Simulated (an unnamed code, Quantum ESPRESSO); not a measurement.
# Charging honeycomb SiGe, 2 layers, AB stacking, part 2 of 5

How does the Fermi level of honeycomb SiGe, 2 layers, AB stacking move as charge is added against a counter-electrode?

Quantum ESPRESSO 7.5; plane-wave DFT, PBE, GBRV ultrasoft pseudopotentials; geometry by the unnamed code with PAW datasets.

So far: Set-up; Geometry from the unnamed code.

**3. Ground state: charge -0.0405 e**

ESM with bc3 puts vacuum below and a metal electrode at the cell's upper end, z = c/2, which holds the counter charge and sets the zero of potential. tot_charge counts missing electrons, so a negative value adds electrons. The energies and forces that the log prints for charged cells are not used here.

Level of this step: plane-wave DFT, PBE, GBRV ultrasoft pseudopotentials (Quantum ESPRESSO 7.5).

Contents of q0.in:

```
&control
  prefix = 'q0'
  outdir = './out'
  pseudo_dir = './pseudo'
  calculation = 'scf'
  tprnfor = .true.
/
&system
  ibrav = 0
  nat = 4
  ntyp = 2
  ecutwfc = 40
  ecutrho = 200
  occupations = 'smearing'
  smearing = 'fd'
  degauss = 0.004
  assume_isolated = 'esm'
  esm_bc = 'bc3'
  tot_charge = -0.0405
/
&electrons
  conv_thr = 1e-08
  mixing_beta = 0.4
  electron_maxstep = 120
  mixing_mode = 'local-TF'
/
ATOMIC_SPECIES
  Ge  72.6300  ge_pbe_v1.4.uspp.F.UPF
  Si  28.0850  si_pbe_v1.uspp.F.UPF
CELL_PARAMETERS angstrom
  3.90292954085534 -0.00000000000000 -0.00000000000000
  -1.95146477042767 3.38003613156146 -0.00000000000000
  -0.00000000000000 -0.00000000000000 20.46000000000000
ATOMIC_POSITIONS crystal
  Ge  0.666666666667 0.333333333333 0.045812223208
  Si  0.333333333333 0.666666666667 0.078071384838
  Ge  0.000000000000 -0.000000000000 0.215637672075
  Si  0.666666666667 0.333333333333 0.247442908757
K_POINTS automatic
  24 24 1 0 0 0
```

The run is started by

```
OMP_NUM_THREADS=1 mpirun -n 4 pw.x -nk 4 -in q0.in > q0.out
```

Log:

```text
Program PWSCF v.7.5 starts
[citation notice left out]

     Parallel version (MPI & OpenMP), running on       4 processor cores
     Number of MPI processes:                 4
     Threads/MPI process:                     1

     MPI processes distributed on     1 nodes
[...]
Current dimensions of program PWSCF are:
     Max number of different atomic species (ntypx) = 10
     Max number of k-points (npk) =  40000
     Max angular momentum in pseudopotentials (lmaxx) =  4
     Message from routine setup:
     using ibrav=0 with symmetry is DISCOURAGED, use correct ibrav instead

     K-points division:     npool     =       4
     Subspace diagonalization in iterative solution of the eigenvalue problem:
     a serial algorithm will be used

     G-vector sticks info
     --------------------
     sticks:   dense  smooth     PW     G-vecs:    dense   smooth      PW
     Sum         745     595    187                87163    62273    9979

     Using Slab Decomposition

     bravais-lattice index     =            0
     lattice parameter (alat)  =       7.3755  a.u.
     unit-cell volume          =    1821.4375 (a.u.)^3
     number of atoms/cell      =            4
     number of atomic types    =            2
     number of electrons       =        36.04
     number of Kohn-Sham states=           22
     kinetic-energy cutoff     =      40.0000  Ry
     charge density cutoff     =     200.0000  Ry
     scf convergence threshold =      1.0E-08
     mixing beta               =       0.4000
     number of iterations used =            8  local-TF  mixing
     Exchange-correlation= SLA  PW   PBE  PBE
                           (   1   4   3   4   0   0   0)

     Effective Screening Medium Method
     =================================
     Boundary Conditions: Vacuum-Slab-Metal
     total charge in unit cell        =  -0.0405
     grid points for fit at edges     =        4

     celldm(1)=   7.375468  celldm(2)=   0.000000  celldm(3)=   0.000000
     celldm(4)=   0.000000  celldm(5)=   0.000000  celldm(6)=   0.000000

     crystal axes: (cart. coord. in units of alat)
               a(1) = (   1.000000  -0.000000  -0.000000 )
               a(2) = (  -0.500000   0.866025  -0.000000 )
               a(3) = (  -0.000000  -0.000000   5.242216 )

     reciprocal axes: (cart. coord. in units 2 pi/alat)
               b(1) = (  1.000000  0.577350  0.000000 )
               b(2) = (  0.000000  1.154701  0.000000 )
               b(3) = (  0.000000  0.000000  0.190759 )

     PseudoPot. # 1 for Ge read from file:
     ./pseudo/ge_pbe_v1.4.uspp.F.UPF
     Pseudo is Ultrasoft + core correction, Zval = 14.0
     Generated by new atomic code, or converted to UPF format
     Using radial grid of  873 points,  6 beta functions with:
                l(1) =   0
                l(2) =   0
                l(3) =   1
                l(4) =   1
                l(5) =   2
                l(6) =   2
     Q(r) pseudized with  8 coefficients,  rinner =    1.400   1.400   1.400
                                                       1.400   1.400

     PseudoPot. # 2 for Si read from file:
     ./pseudo/si_pbe_v1.uspp.F.UPF
     Pseudo is Ultrasoft + core correction, Zval =  4.0
     Generated by new atomic code, or converted to UPF format
     Using radial grid of  899 points,  6 beta functions with:
                l(1) =   0
                l(2) =   0
                l(3) =   1
                l(4) =   1
                l(5) =   2
                l(6) =   2
     Q(r) pseudized with  8 coefficients,  rinner =    0.900   0.900   0.900
                                                       0.900   0.900

     atomic species   valence    mass     pseudopotential
     Ge               14.00    72.63000     Ge( 1.00)
     Si                4.00    28.08500     Si( 1.00)

      6 Sym. Ops. (no inversion) found

   Cartesian axes

     site n.     atom                  positions (alat units)
         1        Ge     tau(   1) = (   0.5000000   0.2886751   0.2401576  )
         2        Si     tau(   2) = (  -0.0000000   0.5773503   0.4092671  )
         3        Ge     tau(   3) = (   0.0000000  -0.0000000   1.1304193  )
         4        Si     tau(   4) = (   0.5000000   0.2886751   1.2971492  )

     number of k points=    61  Fermi-Dirac smearing, width (Ry)=  0.0040
                       cart. coord. in units 2pi/alat
        k(    1) = (   0.0000000   0.0000000   0.0000000), wk =   0.0034722
        k(    2) = (   0.0000000   0.0481125   0.0000000), wk =   0.0208333
        k(    3) = (   0.0000000   0.0962250   0.0000000), wk =   0.0208333
        k(    4) = (   0.0000000   0.1443376   0.0000000), wk =   0.0208333
        k(    5) = (   0.0000000   0.1924501   0.0000000), wk =   0.0208333
        k(    6) = (   0.0000000   0.2405626   0.0000000), wk =   0.0208333
        k(    7) = (   0.0000000   0.2886751   0.0000000), wk =   0.0208333
        k(    8) = (   0.0000000   0.3367877   0.0000000), wk =   0.0208333
        k(    9) = (   0.0000000   0.3849002   0.0000000), wk =   0.0208333
        k(   10) = (   0.0000000   0.4330127   0.0000000), wk =   0.0208333
[...]
k(   61) = (   0.3333333   0.5773503   0.0000000), wk =   0.0069444

     Dense  grid:    87163 G-vectors     FFT dimensions: (  36,  36, 180)

     Smooth grid:    62273 G-vectors     FFT dimensions: (  30,  30, 160)

     Initial potential from superposition of free atoms

     starting charge      35.9969, renormalised to      36.0405

     negative rho (up, down):  5.660E-04 0.000E+00
     Starting wfcs are   26 randomized atomic wfcs

     Self-consistent Calculation

     iteration #  1     ecut=    40.00 Ry     beta= 0.40
     Davidson diagonalization with overlap
     ethr =  1.00E-02,  avg # of iterations =  4.3

     Threshold (ethr) on eigenvalues was too large:
     Diagonalizing with lowered threshold

     Davidson diagonalization with overlap
     ethr =  4.29E-04,  avg # of iterations =  7.2

     negative rho (up, down):  4.295E-04 0.000E+00

     total energy              =    -446.33799717 Ry
     estimated scf accuracy    <       0.21272943 Ry

     iteration #  2     ecut=    40.00 Ry     beta= 0.40
[...]
negative rho (up, down):  1.091E-03 0.000E+00

[...]
iteration #  8     ecut=    40.00 Ry     beta= 0.40
[...]
c_bands:  1 eigenvalues not converged
     c_bands:  1 eigenvalues not converged
     c_bands:  1 eigenvalues not converged
     c_bands:  2 eigenvalues not converged
     c_bands:  1 eigenvalues not converged
     c_bands:  1 eigenvalues not converged
     c_bands:  2 eigenvalues not converged
     c_bands:  1 eigenvalues not converged
[...]
negative rho (up, down):  2.234E-06 0.000E+00

[...]
total energy              =    -446.33203671 Ry
     estimated scf accuracy    <       0.00148620 Ry

     iteration #  9     ecut=    40.00 Ry     beta= 0.40
[...]
c_bands:  1 eigenvalues not converged
     c_bands:  1 eigenvalues not converged
     c_bands:  1 eigenvalues not converged
     c_bands:  1 eigenvalues not converged
[...]
negative rho (up, down):  5.023E-05 0.000E+00

[...]
total energy              =    -446.33226083 Ry
     estimated scf accuracy    <       0.00105989 Ry

     iteration # 10     ecut=    40.00 Ry     beta= 0.40
[...]
negative rho (up, down):  1.190E-05 0.000E+00

[...]
total energy              =    -446.33268359 Ry
     estimated scf accuracy    <       0.00605723 Ry

     iteration # 11     ecut=    40.00 Ry     beta= 0.40
[...]
negative rho (up, down):  1.018E-04 0.000E+00

[...]
total energy              =    -446.33239286 Ry
     estimated scf accuracy    <       0.00417068 Ry

     iteration # 12     ecut=    40.00 Ry     beta= 0.40
[...]
negative rho (up, down):  1.543E-03 0.000E+00

[...]
total energy              =    -446.33168405 Ry
     estimated scf accuracy    <       0.00238933 Ry

     iteration # 13     ecut=    40.00 Ry     beta= 0.40
[...]
c_bands:  1 eigenvalues not converged
     c_bands:  1 eigenvalues not converged
[...]
negative rho (up, down):  5.366E-04 0.000E+00

[...]
total energy              =    -446.33248249 Ry
     estimated scf accuracy    <       0.00005504 Ry

     iteration # 14     ecut=    40.00 Ry     beta= 0.40
[...]
c_bands:  2 eigenvalues not converged
     c_bands:  1 eigenvalues not converged
     c_bands:  1 eigenvalues not converged
     c_bands:  1 eigenvalues not converged
[...]
negative rho (up, down):  5.380E-04 0.000E+00

[...]
total energy              =    -446.33266570 Ry
     estimated scf accuracy    <       0.00012051 Ry

[...]
iteration # 19     ecut=    40.00 Ry     beta= 0.40
[...]
negative rho (up, down):  5.367E-04 0.000E+00

[...]
total energy              =    -446.33261167 Ry
     estimated scf accuracy    <       0.00000087 Ry

     iteration # 20     ecut=    40.00 Ry     beta= 0.40
[...]
negative rho (up, down):  5.371E-04 0.000E+00

[...]
total energy              =    -446.33259119 Ry
     estimated scf accuracy    <       0.00000470 Ry

     iteration # 21     ecut=    40.00 Ry     beta= 0.40
[...]
negative rho (up, down):  5.724E-04 0.000E+00

[...]
total energy              =    -446.33256464 Ry
     estimated scf accuracy    <       0.00000099 Ry

     iteration # 22     ecut=    40.00 Ry     beta= 0.40
[...]
negative rho (up, down):  5.799E-04 0.000E+00

[...]
total energy              =    -446.33256726 Ry
     estimated scf accuracy    <       0.00000019 Ry

     iteration # 23     ecut=    40.00 Ry     beta= 0.40
[...]
negative rho (up, down):  5.887E-04 0.000E+00

[...]
total energy              =    -446.33255860 Ry
     estimated scf accuracy    <       0.00000009 Ry

     iteration # 24     ecut=    40.00 Ry     beta= 0.40
[...]
negative rho (up, down):  5.875E-04 0.000E+00

[...]
total energy              =    -446.33255512 Ry
     estimated scf accuracy    <       0.00000002 Ry

     iteration # 25     ecut=    40.00 Ry     beta= 0.40
[...]
negative rho (up, down):  5.857E-04 0.000E+00

[...]
total energy              =    -446.33256032 Ry
     estimated scf accuracy    <       0.00000001 Ry

     iteration # 26     ecut=    40.00 Ry     beta= 0.40
[...]
negative rho (up, down):  5.862E-04 0.000E+00

[...]
End of self-consistent calculation

          k = 0.0000 0.0000 0.0000 (  7835 PWs)   bands (ev):

   -26.8880 -26.8653 -26.8653 -26.8596 -26.8452 -26.8452 -26.8268 -26.8268
   -26.8180 -26.8180 -14.1105 -13.5619  -6.9549  -4.8314  -3.2543  -3.2543
    -3.1534  -3.1534  -1.2001  -0.9208  -0.5212   0.7148

          k = 0.0000 0.0481 0.0000 (  7835 PWs)   bands (ev):

   -26.8879 -26.8654 -26.8653 -26.8595 -26.8453 -26.8452 -26.8268 -26.8267
   -26.8180 -26.8178 -14.0900 -13.5421  -6.9404  -4.8490  -3.5150  -3.3399
    -3.3198  -3.1740  -0.9737  -0.7378  -0.4969   0.6407

          k = 0.0000 0.0962 0.0000 (  7815 PWs)   bands (ev):

   -26.8876 -26.8656 -26.8653 -26.8592 -26.8455 -26.8450 -26.8269 -26.8262
   -26.8180 -26.8175 -14.0288 -13.4828  -6.8996  -4.9419  -4.0623  -3.7284
    -3.4760  -3.2562  -0.5766  -0.5351  -0.2712   0.5652

          k = 0.0000 0.1443 0.0000 (  7805 PWs)   bands (ev):

   -26.8871 -26.8659 -26.8652 -26.8587 -26.8458 -26.8449 -26.8270 -26.8255
   -26.8182 -26.8169 -13.9271 -13.3845  -6.8447  -5.2340  -4.6701  -4.0139
    -3.6795  -3.3967  -0.4950  -0.4516   0.0022   0.7344

          k = 0.0000 0.1925 0.0000 (  7819 PWs)   bands (ev):

   -26.8864 -26.8663 -26.8652 -26.8581 -26.8461 -26.8446 -26.8271 -26.8246
   -26.8183 -26.8162 -13.7854 -13.2478  -6.8160  -5.7414  -5.2503  -4.0739
    -3.9018  -3.5724  -0.6455  -0.4760   0.0495   0.8963

          k = 0.0000 0.2406 0.0000 (  7791 PWs)   bands (ev):

   -26.8857 -26.8668 -26.8652 -26.8574 -26.8465 -26.8444 -26.8272 -26.8235
   -26.8184 -26.8153 -13.6046 -13.0742  -6.9411  -6.3061  -5.6819  -4.1237
    -4.0013  -3.7610  -0.9255  -0.5119  -0.0650   0.9368

[...]
the Fermi energy is    -2.4980 ev

!    total energy              =    -446.33256138 Ry
     estimated scf accuracy    <          1.3E-09 Ry
     smearing contrib. (-TS)   =      -0.00040550 Ry
     internal energy E=F+TS    =    -446.33215588 Ry

     The total energy is F=E-TS. E is the sum of the following terms:
     one-electron contribution =   -8623.94660960 Ry
     hartree contribution      =    4328.09187868 Ry
     xc contribution           =    -124.99300545 Ry
     ewald contribution        =    3974.51558049 Ry

     convergence has been achieved in  26 iterations

     negative rho (up, down):  5.862E-04 0.000E+00

     Forces acting on atoms (cartesian axes, Ry/au):

     atom    1 type  1   force =     0.00000000    0.00000000   -0.00244675
     atom    2 type  2   force =     0.00000000    0.00000000   -0.00321793
     atom    3 type  1   force =     0.00000000    0.00000000    0.00227460
     atom    4 type  2   force =     0.00000000    0.00000000    0.00391448

     Total force =     0.006069     Total SCF correction =     0.000188

[...]
=------------------------------------------------------------------------------=
   JOB DONE.
=------------------------------------------------------------------------------=
[...]
```

Read from the output:

```
Fermi energy                                                   : -2.498 eV
vacuum line at the lower end of the cell, over the Fermi level : 4.488 eV
slope of the potential above                                   : -0.5525 eV/Å
vacuum line at the upper end of the cell, over the Fermi level : 2.500 eV
```

Electrostatic potential energy of an electron; zero at the Fermi level. Potential energy, planar mean against z:

```
z (Å)  potential energy, planar mean (eV)
  -10                                4.49
   -9                                4.49
   -8                                4.49
   -7                                4.49
   -6                                4.49
   -5                                4.49
   -4                                4.49
   -3                                4.48
   -2                                4.47
   -1                                4.28
    0                                1.59
    1                               -10.1
    2                               -5.12
    3                                2.97
    4                               -5.01
    5                               -11.7
    6                                1.62
    7                                4.01
    8                                3.71
    9                                3.18
   10                                2.62
```

The run needed 26 iterations to bring the estimated error under 1e-08 Ry.

Inside the slab this potential holds the local part of the pseudopotentials, which can be repulsive at the nuclei; only its value in the vacuum has a meaning of its own.

Gauss's law asks for a slope of 180.95 q/A = -0.556 eV/Å in the gap; the run gives -0.553.

**4. Ground state: charge -0.0203 e**

The charge is stepped; where the run before has converged, its density is the start.

q1.in, as its differences from the input of step 3:

```diff
@@ -1,3 +1,3 @@
 &control
-  prefix = 'q0'
+  prefix = 'q1'
   outdir = './out'
@@ -18,3 +18,3 @@
   esm_bc = 'bc3'
-  tot_charge = -0.0405
+  tot_charge = -0.0203
 /
@@ -25,2 +25,3 @@
   mixing_mode = 'local-TF'
+  startingpot = 'file'
 /
```

The run is started by

```
cp -r out/q0.save out/q1.save
OMP_NUM_THREADS=1 mpirun -n 4 pw.x -nk 4 -in q1.in > q1.out
```

Log:

```text
[banner, memory and clock lines left out]
Program PWSCF v.7.5 starts
[...]
Message from routine setup:
[...]
number of electrons       =        36.02
     number of Kohn-Sham states=           22
     kinetic-energy cutoff     =      40.0000  Ry
     charge density cutoff     =     200.0000  Ry
[...]
number of k points=    61  Fermi-Dirac smearing, width (Ry)=  0.0040
[...]
Dense  grid:    87163 G-vectors     FFT dimensions: (  36,  36, 180)
[...]
The initial density is read from file :
[...]
negative rho (up, down):  5.859E-04 0.000E+00
     Starting wfcs are   26 randomized atomic wfcs
[...]
negative rho (up, down):  5.386E-04 0.000E+00
[...]
estimated scf accuracy    <       0.03680022 Ry
[...]
negative rho (up, down):  8.310E-04 0.000E+00
[...]
estimated scf accuracy    <       0.02034657 Ry
[...]
negative rho (up, down):  4.293E-04 0.000E+00
[...]
estimated scf accuracy    <       0.00124908 Ry
[...]
negative rho (up, down):  3.610E-04 0.000E+00
[...]
estimated scf accuracy    <       0.00212461 Ry
[...]
negative rho (up, down):  3.357E-04 0.000E+00
[...]
estimated scf accuracy    <       0.00074616 Ry
[...]
negative rho (up, down):  1.099E-04 0.000E+00
[...]
estimated scf accuracy    <       0.00061674 Ry
[...]
negative rho (up, down):  1.016E-04 0.000E+00
[...]
estimated scf accuracy    <       0.00018788 Ry
[...]
negative rho (up, down):  1.046E-04 0.000E+00
[...]
estimated scf accuracy    <       0.00024826 Ry
[...]
negative rho (up, down):  1.511E-04 0.000E+00
[...]
estimated scf accuracy    <       0.00018181 Ry
[...]
negative rho (up, down):  2.350E-04 0.000E+00
[...]
estimated scf accuracy    <       0.00003744 Ry
[...]
negative rho (up, down):  2.298E-04 0.000E+00
[...]
estimated scf accuracy    <       0.00000642 Ry
[...]
negative rho (up, down):  2.538E-04 0.000E+00
[...]
estimated scf accuracy    <       0.00001243 Ry
[...]
negative rho (up, down):  4.674E-04 0.000E+00
[...]
estimated scf accuracy    <       0.00000737 Ry
[...]
negative rho (up, down):  5.234E-04 0.000E+00
[...]
estimated scf accuracy    <       0.00000472 Ry
[...]
negative rho (up, down):  5.162E-04 0.000E+00
[...]
estimated scf accuracy    <       0.00000199 Ry
[...]
negative rho (up, down):  5.503E-04 0.000E+00
[...]
estimated scf accuracy    <       0.00000206 Ry
[...]
negative rho (up, down):  5.811E-04 0.000E+00
[...]
estimated scf accuracy    <       0.00000012 Ry
[...]
negative rho (up, down):  5.850E-04 0.000E+00
[...]
estimated scf accuracy    <       0.00000045 Ry
[...]
negative rho (up, down):  5.954E-04 0.000E+00
[...]
estimated scf accuracy    <       0.00000025 Ry
[...]
negative rho (up, down):  6.040E-04 0.000E+00
[...]
the Fermi energy is    -3.5590 ev
!    total energy              =    -446.32791436 Ry
     estimated scf accuracy    <          6.1E-09 Ry
     smearing contrib. (-TS)   =      -0.00033669 Ry
     internal energy E=F+TS    =    -446.32757767 Ry
[...]
one-electron contribution =   -8621.23512619 Ry
     hartree contribution      =    4325.37615519 Ry
     xc contribution           =    -124.98418717 Ry
     ewald contribution        =    3974.51558049 Ry
     convergence has been achieved in  20 iterations
     negative rho (up, down):  6.040E-04 0.000E+00
[...]
Total force =     0.005849     Total SCF correction =     0.000402
[...]
```

Numbers from this step:

```
Fermi energy                                                   : -3.559 eV
vacuum line at the lower end of the cell, over the Fermi level : 4.517 eV
slope of the potential above                                   : -0.2767 eV/Å
vacuum line at the upper end of the cell, over the Fermi level : 3.560 eV
```

The electrode's potential over the Fermi level goes from 2.500 to 3.560 eV, the far face's from 4.488 to 4.517 eV.

(Part 2 of 5 ends here.)

[Logs are printed without paths, hosts, clocks, repeated set-up lines and the standing remarks that a program may print on its own settings, such as how far it seeks lower states.]

[Hosts, paths, dates, database ids (printed as entryN), source tags and the programs' standing remarks are cut or masked in the printed files.]

[Maps of the electrostatic potential energy from the unnamed code leave out the sawtooth potential of an applied field or a dipole correction, so their vacuum need not be flat; planar profiles and work functions include it.]
